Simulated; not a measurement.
## The F-CC-F chair monolayer under a gate

Wanted: Fermi level and gate voltage of the F-CC-F chair monolayer as it is charged.

Method: plane-wave DFT, PBE-D3(BJ), built-in PAW.

**1. The starting structure**

The cell holds 4 atoms: 2 F and 2 C. Cell: a = 2.508 Å, b = 2.508 Å, c = 21.167 Å, α = 90.0°, β = 90.0°, γ = 120.0°. Vacuum lies along c.

Structure file:

```cif
data_structure
_symmetry_space_group_name_H-M 'P 1'
_symmetry_Int_Tables_number 1
_cell_length_a 2.5080
_cell_length_b 2.5080
_cell_length_c 21.1667
_cell_angle_alpha 90.000
_cell_angle_beta 90.000
_cell_angle_gamma 120.000
_cell_volume 115.30
loop_
_atom_site_label
_atom_site_type_symbol
_atom_site_fract_x
_atom_site_fract_y
_atom_site_fract_z
_atom_site_occupancy
F1 F 0.66667 0.33333 0.42520 1
C2 C 0.66667 0.33333 0.48803 1
C3 C 0.33333 0.66667 0.51197 1
F4 F 0.33333 0.66667 0.57480 1
```

**2. Relaxing the slab**

The starting cell is a guess, so the in-plane lattice and the atoms are relaxed first, with the slab cut off from its images along the normal. The program lengthens the vector along the normal by itself, so c and the volume that it reports differ from the typed ones.

File input.yaml:

```yaml
crystal:
  lattice:
    - [2.508, 0.0, 0.0]
    - [-1.254, 2.1719917127, 0.0]
    - [0.0, 0.0, 21.1666666667]
  atoms:
    - { symbol: F, position: [0.6666666667, 0.3333333333, 0.4251968504] }
    - { symbol: C, position: [0.6666666667, 0.3333333333, 0.4880314961] }
    - { symbol: C, position: [0.3333333333, 0.6666666667, 0.5119685039] }
    - { symbol: F, position: [0.3333333333, 0.6666666667, 0.5748031496] }
  periodic: [true, true, false]
kpoints:
  mp_grid: { grid: [18, 18, 1] }
hamiltonian:
  xc: pbe
  dispersion: d3bj
scf:
  occupations: { method: fermi_dirac, width: 0.05 }
  convergence: { dr2_threshold: 1.0e-09 }
relax:
  f_tol: 0.004
  max_steps: 90
  cell: {}
output:
  write_potential: true
  write_density: true
  volumetric_format: npy
```

Command:

```
$ dft run input.yaml --threads 4 --pin off --max-ram 6144MiB --backend cpu --events-out ev --progress --plain --runs-dir out
```

Numbers of over 12 decimals in the logs are rounded to 6 here.

What it wrote:

```text
Warning: crystal.periodic: the lattice vector that does not repeat stood 0.000° off the slab's normal, 21.167 Å along it as the deck builds it. The run solves the slab on a vector along the normal, 30.133 Å long, with every atom where it was (on the deck's vector they left 18.00 Å outside them, and the widest stretch free of ions among them is 1.33 Å). A fractional position that the run reports is one of the run's ce [...]
Warning: relax.cell: scf.convergence.dr2_threshold = 1e-9 eV is looser than the 2.30732254456e-10 eV advised for a relaxation that steers and ends on the stress (1e-10 eV for each atom of the cell: 4, times the square of relax.cell.stress_2d_tol = 0.05 N/m over 13.2 Å (the atoms' height at the walk's start and 5 Å past either face), 3.797e-2 GPa, over a crystal's default 0.05). What an SCF threshold leaves in a stress goes as its square root, and in the free energy as the threshold itself, and one threshold admits the most on a small cell: [figures from the program's tests cut] Set scf.convergence.dr2_threshold to 2.30732254456e-10 eV or tighter. [rest of the remark cut]
crystal.periodic: the lattice vector that does not repeat stood 0.000° off the slab's normal, 21.167 Å along it as the deck builds it. The run solves the slab on a vector along the normal, 30.133 Å long, with every atom where it was (on the deck's vector they left 18.00 Å outside them, and the widest stretch free of ions among them is 1.33 Å). A fractional position that the run reports is one of the run's cell, which [...]
Engine: dft, aarch64-unknown-linux-gnu
Pseudopotentials: kind: paw
Pseudopotential: F, paw, valence charge 7, recommended cutoff 420 eV (normal), F.paw
Pseudopotential: C, paw, valence charge 4, recommended cutoff 420 eV (normal), C.paw
Functional definition: PBE
  parameter kappa = 0.804
  parameter beta = 0.066725
  exchange = pbe_x(kappa = kappa, mu = beta*pi^2/3)
  correlation = pbe_c(beta = beta)
Crystal: 4 atoms, lattice volume = 164.147 Å³
Basis set: ecut = 420 eV, 3215 PW (Γ), exchange–correlation on 36×36×432 points (8 copies of the dense FFT grid, shifted against one another)
Bands: 15, of which v1, the nominal top of the filled ones, is band 11 counted from 1 (10 counted from 0)
Symmetry: 12 space group operations
Space group: P-3m1 (ITA 164), of the structure as read, at distance tolerance 5.5e-5 Å
k-points: 37 of 324
Non-local potential: F, projectors of the file, l = 0: 2, l = 1: 2, l = 2: 1
Non-local potential: C, projectors of the file, l = 0: 2, l = 1: 2, l = 2: 1
PAW form: soft (Blöchl's): semilocal exchange-correlation on the pseudo side does not see the compensation charge
PAW one-centre angular grid: F, 110 points (default); XC on 64 Gauss nodes
PAW one-centre angular grid: C, 110 points (default); XC on 64 Gauss nodes
Initial density: superposition of atomic densities (neutral atoms: chi_scale 0, normalization atom), corrected by the library's trained network
Initial wavefunctions: pseudopotential atomic-orbital guess
Functional: x = pbe(κ = 0.804, μ = 0.219515), c = pbe(β = 0.066725)
SCF iter   1: F=—  HF=-2116.414084 eV  |F-HF|=—  |Δ(HF+E_count)|=         —  Δρ=4.12e-3  dr2=1.25e-2  ethr=1.77e-3  ⟨swp⟩=11.5  Hψ=5002  notcnv=0
preconditioner: auto → Resta (q_TF=auto, 1.952 Å⁻¹)  ε∞=1.5  [insulator: Δε(μ)=3.285 eV  Ē_g=19.267 eV  σ=0.050 eV  W_gap=1.00  n_scr=18 (ndim 8)  ℏωp=13.6 eV  f_vac=0.800  D(μ)=0.00/eV (n_scr^D=0)  ε∞_Penn≈1.5  vacuum switching on, ρ_ref=2.7e-2 e/Å³]
SCF iter   2: F=—  HF=-2116.412705 eV  |F-HF|=—  |Δ(HF+E_count)|=   1.38e-3  Δρ=2.04e-3  dr2=2.76e-3  ethr=5.68e-5  ⟨swp⟩=4.1  Hψ=1726  notcnv=0
SCF iter   3: F=—  HF=-2116.413001 eV  |F-HF|=—  |Δ(HF+E_count)|=   2.95e-4  Δρ=7.89e-4  dr2=5.53e-4  ethr=1.25e-5  ⟨swp⟩=3.1  Hψ=1193  notcnv=0
SCF iter   4: F=—  HF=-2116.413505 eV  |F-HF|=—  |Δ(HF+E_count)|=   5.04e-4  Δρ=7.43e-5  dr2=4.32e-6  ethr=2.51e-6  ⟨swp⟩=4.6  Hψ=1453  notcnv=0
SCF iter   5: F=—  HF=-2116.413516 eV  |F-HF|=—  |Δ(HF+E_count)|=   1.15e-5  Δρ=2.12e-5  dr2=3.80e-7  ethr=1.96e-8  ⟨swp⟩=3.6  Hψ=1687  notcnv=0
SCF iter   6: F=—  HF=-2116.413536 eV  |F-HF|=—  |Δ(HF+E_count)|=   1.96e-5  Δρ=4.35e-6  dr2=1.60e-8  ethr=1.73e-9  ⟨swp⟩=2.8  Hψ=1178  notcnv=0
SCF iter   7: F=-2116.413536 eV  HF=-2116.413536 eV  |F-HF|=3.08e-10  |Δ(HF+E_count)|=   4.73e-8  Δρ=3.70e-7  dr2=1.19e-10  ethr=4.55e-12  ⟨swp⟩=9.9  Hψ=5000  notcnv=0
SCF 1 converged in 7 iterations: F = -2116.413536 eV  dr2 = 1.19e-10
  greatest PAW one-centre occupation: 0.935 electrons in one spin orbital (limit 2), on the F atom at site 3 (counted from 0), in its partial waves of l = 0
relax step   1: F+E_penalty+E_count = -2116.41353573 eV  Δ(F+E_penalty+E_count) = +0.000e0 eV  max|allowed force component| = 1.756e0 eV/Å  Δτ_max = 0.0000 Å  P = +11.178 N/m  Ω = 164.147 Å³  fix = [c, alpha, beta]  reactions: c +0.000 N/m  (7 SCF iters, accepted)
Crystal: 4 atoms, lattice volume = 171.091 Å³
Basis set: ecut = 420 eV, 3419 PW (Γ), exchange–correlation on 36×36×432 points (8 copies of the dense FFT grid, shifted against one another)
Initial density: handed on by an earlier stage of this run
Initial wavefunctions: those handed on with the density
iter 1 solved again at ethr=1.71e-4 eV; its pass at ethr=3.10e-3 eV (dr2=3.76e-2 eV) is discarded
SCF iter   1: F=—  HF=-2116.568906 eV  |F-HF|=—  |Δ(HF+E_count)|=         —  Δρ=5.64e-3  dr2=3.81e-2  ethr=1.71e-4  ⟨swp⟩=2.8  Hψ=4855  notcnv=0  defer=2
preconditioner: auto → Resta (q_TF=auto, 1.938 Å⁻¹)  ε∞=1.5  [insulator: Δε(μ)=3.183 eV  Ē_g=18.776 eV  σ=0.050 eV  W_gap=1.00  n_scr=18 (ndim 8)  ℏωp=13.3 eV  f_vac=0.804  D(μ)=0.00/eV (n_scr^D=0)  ε∞_Penn≈1.5  vacuum switching on, ρ_ref=2.6e-2 e/Å³]
SCF iter   2: F=—  HF=-2116.558264 eV  |F-HF|=—  |Δ(HF+E_count)|=   1.06e-2  Δρ=2.40e-3  dr2=3.87e-3  ethr=1.71e-4  ⟨swp⟩=3.9  Hψ=1176  notcnv=0  defer=3
SCF iter   3: F=—  HF=-2116.558128 eV  |F-HF|=—  |Δ(HF+E_count)|=   1.36e-4  Δρ=1.02e-3  dr2=8.13e-4  ethr=1.76e-5  ⟨swp⟩=3.0  Hψ=1320  notcnv=0
SCF iter   4: F=—  HF=-2116.558032 eV  |F-HF|=—  |Δ(HF+E_count)|=   9.64e-5  Δρ=3.05e-4  dr2=6.67e-5  ethr=3.70e-6  ⟨swp⟩=3.1  Hψ=1154  notcnv=0
SCF iter   5: F=—  HF=-2116.558065 eV  |F-HF|=—  |Δ(HF+E_count)|=   3.29e-5  Δρ=5.85e-5  dr2=1.88e-6  ethr=3.03e-7  ⟨swp⟩=3.1  Hψ=1226  notcnv=0
SCF iter   6: F=—  HF=-2116.558088 eV  |F-HF|=—  |Δ(HF+E_count)|=   2.28e-5  Δρ=7.28e-6  dr2=6.46e-8  ethr=8.55e-9  ⟨swp⟩=3.2  Hψ=1265  notcnv=0
SCF iter   7: F=-2116.558088 eV  HF=-2116.558088 eV  |F-HF|=1.43e-10  |Δ(HF+E_count)|=   3.45e-8  Δρ=8.04e-7  dr2=5.64e-10  ethr=4.55e-12  ⟨swp⟩=10.2  Hψ=5266  notcnv=0
[...]
SCF 3 converged in 8 iterations: F = -2116.582485 eV  dr2 = 5.67e-12
relax step   3: F+E_penalty+E_count = -2116.58248539 eV  Δ(F+E_penalty+E_count) = -2.440e-2 eV  max|allowed force component| = 1.371e-1 eV/Å  Δτ_max = 0.0200 Å  P = +0.442 N/m  Ω = 174.407 Å³  energy of the carried Pulay correction = -1.602e-2 eV  fix = [c, alpha, beta]  reactions: c +0.000 N/m  (8 SCF iters, accepted)
[...]
relax step   4: F+E_penalty+E_count = -2116.58189825 eV  Δ(F+E_penalty+E_count) = +5.871e-4 eV  max|allowed force component| = 2.812e-2 eV/Å  Δτ_max = 0.0029 Å  P = -0.160 N/m  Ω = 175.119 Å³  energy of the carried Pulay correction = -1.709e-2 eV  fix = [c, alpha, beta]  reactions: c -0.000 N/m  (7 SCF iters, accepted)
[...]
relax step   5: F+E_penalty+E_count = -2116.58233855 eV  Δ(F+E_penalty+E_count) = -4.403e-4 eV  max|allowed force component| = 2.287e-2 eV/Å  Δτ_max = 0.0012 Å  P = +0.053 N/m  Ω = 174.868 Å³  energy of the carried Pulay correction = -1.671e-2 eV  fix = [c, alpha, beta]  reactions: c +0.000 N/m  (5 SCF iters, accepted)
[...]
relax step   6: F+E_penalty+E_count = -2116.58226247 eV  Δ(F+E_penalty+E_count) = +7.608e-5 eV  max|allowed force component| = 3.234e-4 eV/Å  Δτ_max = 0.0003 Å  P = +0.001 N/m  Ω = 174.926 Å³  energy of the carried Pulay correction = -1.680e-2 eV  fix = [c, alpha, beta]  reactions: c +0.000 N/m  (5 SCF iters, accepted)
[...]
relax step   7: F+E_penalty+E_count = -2116.60898532 eV  Δ(F+E_penalty+E_count) = -2.672e-2 eV  max|allowed force component| = 6.467e-3 eV/Å  Δτ_max = 0.0000 Å  P = +0.958 N/m  Ω = 174.926 Å³  fix = [c, alpha, beta]  reactions: c +0.000 N/m  stress off target by 9.58e-1 N/m on what of the cell is left free  SCF on the basis re-selected at this cell (its energy is not comparable with the rows above)  (6 SCF iters)
[...]
relax step   8: F+E_penalty+E_count = -2116.60851061 eV  Δ(F+E_penalty+E_count) = +4.747e-4 eV  max|allowed force component| = 9.503e-4 eV/Å  Δτ_max = 0.0001 Å  P = +0.107 N/m  Ω = 176.004 Å³  energy of the carried Pulay correction = -1.658e-3 eV  fix = [c, alpha, beta]  reactions: c +0.000 N/m  (6 SCF iters, accepted)
[...]
relax step   9: F+E_penalty+E_count = -2116.60829773 eV  Δ(F+E_penalty+E_count) = +2.129e-4 eV  max|allowed force component| = 8.700e-4 eV/Å  Δτ_max = 0.0001 Å  P = -0.004 N/m  Ω = 176.148 Å³  energy of the carried Pulay correction = -1.886e-3 eV  fix = [c, alpha, beta]  reactions: c -0.000 N/m  (5 SCF iters, accepted)
iter 1 solved again at ethr=2.25e-7 eV; its pass at ethr=3.10e-3 eV (dr2=4.95e-5 eV) is discarded
SCF iter   1: F=—  HF=-2116.609838 eV  |F-HF|=—  |Δ(HF+E_count)|=         —  Δρ=5.03e-5  dr2=5.28e-7  ethr=2.25e-7  ⟨swp⟩=5.4  Hψ=7179  notcnv=0
preconditioner: auto → Resta (q_TF=auto, 1.929 Å⁻¹)  ε∞=1.5  [insulator: Δε(μ)=3.204 eV  Ē_g=18.345 eV  σ=0.050 eV  W_gap=1.00  n_scr=18 (ndim 8)  ℏωp=13.1 eV  f_vac=0.802  D(μ)=0.00/eV (n_scr^D=0)  ε∞_Penn≈1.5  vacuum switching on, ρ_ref=2.4e-2 e/Å³]
SCF iter   2: F=—  HF=-2116.610061 eV  |F-HF|=—  |Δ(HF+E_count)|=   2.23e-4  Δρ=2.25e-5  dr2=1.34e-7  ethr=2.40e-9  ⟨swp⟩=3.3  Hψ=1260  notcnv=0
SCF iter   3: F=—  HF=-2116.610133 eV  |F-HF|=—  |Δ(HF+E_count)|=   7.15e-5  Δρ=9.09e-6  dr2=3.89e-8  ethr=6.07e-10  ⟨swp⟩=3.2  Hψ=1273  notcnv=0
iter 4 met the thresholds in force, and the SCF goes on: an eigenvalue changes by 1.61 meV, over its tolerance of 1.09 meV (output.eigenvalues, Limitations)
SCF iter   4: F=-2116.610152 eV  HF=-2116.610150 eV  |F-HF|=1.59e-6  |Δ(HF+E_count)|=   1.76e-5  Δρ=1.43e-6  dr2=9.19e-10  ethr=4.55e-12  ⟨swp⟩=16.4  Hψ=6043  notcnv=0
SCF iter   5: F=-2116.610152 eV  HF=-2116.610152 eV  |F-HF|=2.06e-9  |Δ(HF+E_count)|=   1.59e-6  Δρ=1.32e-7  dr2=7.16e-12  ethr=4.18e-12  ⟨swp⟩=10.1  Hψ=4421  notcnv=0
SCF 10 converged in 5 iterations: F = -2116.610152 eV  dr2 = 7.16e-12
relax step  10: F+E_penalty+E_count = -2116.61015183 eV  Δ(F+E_penalty+E_count) = -1.854e-3 eV  max|allowed force component| = 1.297e-3 eV/Å  Δτ_max = 0.0000 Å  P = +0.022 N/m  Ω = 176.148 Å³  fix = [c, alpha, beta]  reactions: c +0.000 N/m  stress off target by 2.19e-2 N/m on what of the cell is left free  SCF on the basis re-selected at this cell (its energy is not comparable with the rows above)  (5 SCF iters)
basis re-selected at this cell: Δ(F+E_penalty+E_count) = -1.854e-3 eV, ΔP = +0.026 N/m vs the last step (what re-selecting the basis moved, of the pressure what is left beyond the Pulay correction that the steps carried, after the strain that the cell walked since its last selection, with what the two solves' SCF thresholds leave and, on support functions, any second-order correction that the steps lacked; it is no m [...]
WARN: The output density's exchange-correlation potential varies sharply where the density is thin. Do not read a vacuum level from v_tot or v_xc, or from such a field of the output density. On a cell that repeats whose density bears no net charge and no dipole along the vacuum's axis use v_es (v_loc + v_h of the components); under efield.dipole_correction with no amplitude use v_es + v_field, which holds any externa [...]
SCF converged after 5 iterations
an eigenvalue changed by more than its tolerance at an iteration that met the thresholds in force, so the SCF went on 1 time: the last check found none over its tolerance
Free energy (F): -2116.610152 eV
Harris-Foulkes:  -2116.610152 eV  (|F-HF|=2.06e-9)
Internal energy: -2116.610152 eV  (E = F + TS)
E sigma→0 (E₀):  -2116.610152 eV
Fermi energy:    -6.065417 eV
--- Per-component energies (eV) ---
  E_band       = -382.200174
  E_kinetic    = 591.488442
  E_local      = -46015.349369  (includes V_loc(G=0)·N_el)
  E_nonlocal   = 199.519296
  E_hartree    = 22654.156553
  E_xc         = -254.074397
  E_vxc        = -321.672594  (∫ρ·V_xc dr)
  E_paw        = -598.728841  (= ΣΔE_a)
  E_vpaw       = -144.503323  (= ΣTr[D̂ρ^β])
  E_aug_tail   = 0.004139  (compensation charges beyond the density's cutoff)
  E_ewald      = 21306.670503
  E_disp       = -0.296478  (pairwise vdW)
  E_smearing   = -0.000000  (= −TS)
  E_closure    = -0.000000  (closes the sum)
  Σ components = -2116.610152   (vs F -2116.610152, Δ=0.00e0)
--- Forces (eV/Å), atoms counted from 1 ---
  atom   1  F      0.00000000    -0.00000000    -0.00036315
  atom   2  C     -0.00000000     0.00000000    -0.00129748
  atom   3  C      0.00000000    -0.00000000     0.00129748
  atom   4  F     -0.00000000     0.00000000     0.00036315
  max |Σ_I F_I| component: 3.70e-17 eV/Å
--- 2D stress c σ (N/m, compression-positive) ---
        0.021925      -0.000000      -0.000000
       -0.000000       0.021925      -0.000000
       -0.000000      -0.000000       0.000000
  P = ½ c Tr σ = 0.0219 N/m
--- Band table (eV; the first three rows and the last of 37) ---
  k-point 0: bands = [... 7 lower, -10.7984, -10.7984, -7.6941, -7.6941, -4.4906, -0.2912, -0.2912, -0.2887]
  k-point 1: bands = [... 7 lower, -10.8533, -10.8095, -7.9140, -7.7713, -4.3121, -0.2988, -0.1651, -0.0817]
  k-point 2: bands = [... 7 lower, -11.0119, -10.8442, -8.4536, -7.9706, -3.8980, -0.2453 (-0.2454°), 0.0919, 0.2634]
  k-point 36: bands = [... 7 lower, -12.7346, -11.3633, -11.3633, -10.6950, 1.2580, 1.2580, 3.2846, 4.8211]
  ° read free of the cell's end (the report's vacuum.weakly_bound_levels)
--- Relaxed structure (8 steps of the walk, 8 accepted, 2 SCFs on fresh bases) ---
  F+E_penalty+E_count = -2116.61015183 eV   max|allowed force component| = 1.297e-3 eV/Å   (the final SCF, on the basis selected at the relaxed cell)
  cell:  # Å, volume = 176.1483 Å³
    - [2.598067, 0, 0]
    - [-1.299033, 2.249992, 0]
    - [0, 0, 30.133333]
  atoms:
    - { symbol: F, position: [0.666667, 0.333333, 0.297537] }
    - { symbol: C, position: [0.666667, 0.333333, 0.343050] }
    - { symbol: C, position: [0.333333, 0.666667, 0.359384] }
    - { symbol: F, position: [0.333333, 0.666667, 0.404897] }
```

Elapsed: 13 s, on 4 threads of Arm Neoverse V2, shared host; peak memory 0.48 GiB.

The steps of the relaxation:

| step | energy less that of the first step (eV) | largest force component (eV/Å) | volume (Å³) |
| --- | --- | --- | --- |
| 1 | 0.0000 | 1.7564 | 164.15 |
| 2 | -0.1446 | 0.8212 | 171.09 |
| 3 | -0.1689 | 0.1371 | 174.41 |
| 4 | -0.1684 | 0.0281 | 175.12 |
| 5 | -0.1688 | 0.0229 | 174.87 |
| 6 | -0.1687 | 0.0003 | 174.93 |
| 7* | -0.1954 | 0.0065 | 174.93 |
| 8 | -0.1950 | 0.0009 | 176.00 |
| 9 | -0.1948 | 0.0009 | 176.15 |
| 10* | -0.1966 | 0.0013 | 176.15 |

Relaxation steps marked * repeat the geometry before them on a plane-wave basis chosen anew for their cell, so energy and pressure can jump there.

The run keeps the 12 symmetry operations that it works with, so distortions that break them were not tested.

| cell as run | before | after | change |
| --- | --- | --- | --- |
| a (Å) | 2.508 | 2.598 | +3.6 % |
| b (Å) | 2.508 | 2.598 | +3.6 % |

The atoms that moved most (Å, along periodic axes as changes of fractional coordinates times the final cell, across vacuum about the mean position):

| atom | dx | dy | dz | length |
| --- | --- | --- | --- | --- |
| F1 | 0.000 | 0.000 | -0.034 | 0.034 |
| F4 | 0.000 | 0.000 | 0.034 | 0.034 |
| C2 | 0.000 | 0.000 | 0.007 | 0.007 |
| C3 | 0.000 | 0.000 | -0.007 | 0.007 |

The relaxed structure:

```xyz
4
Lattice="2.5981 0.0000 0.0000 -1.2990 2.2500 0.0000 0.0000 0.0000 30.1333" Properties=species:S:1:pos:R:3
F     1.2990    0.7500    8.9658
C     1.2990    0.7500   10.3372
C     0.0000    1.5000   10.8294
F     0.0000    1.5000   12.2009
```

Numbers from this step:

```
gap on the k-mesh : 3.204 eV
```

The lattice constant a goes from 2.508 to 2.598 Å.

(Continued in part 2 of 4.)

[Logs are printed without paths, hosts, clocks, repeated set-up lines and the standing remarks that a program may print on its own settings, such as how far it seeks lower states.]

[Hosts, paths, dates, database ids (printed as entryN), source tags and the programs' standing remarks are cut or masked in the printed files.]

[Maps of the electrostatic potential energy from the program leave out the sawtooth potential of an applied field or a dipole correction, so their vacuum need not be flat; planar profiles and work functions include it.]
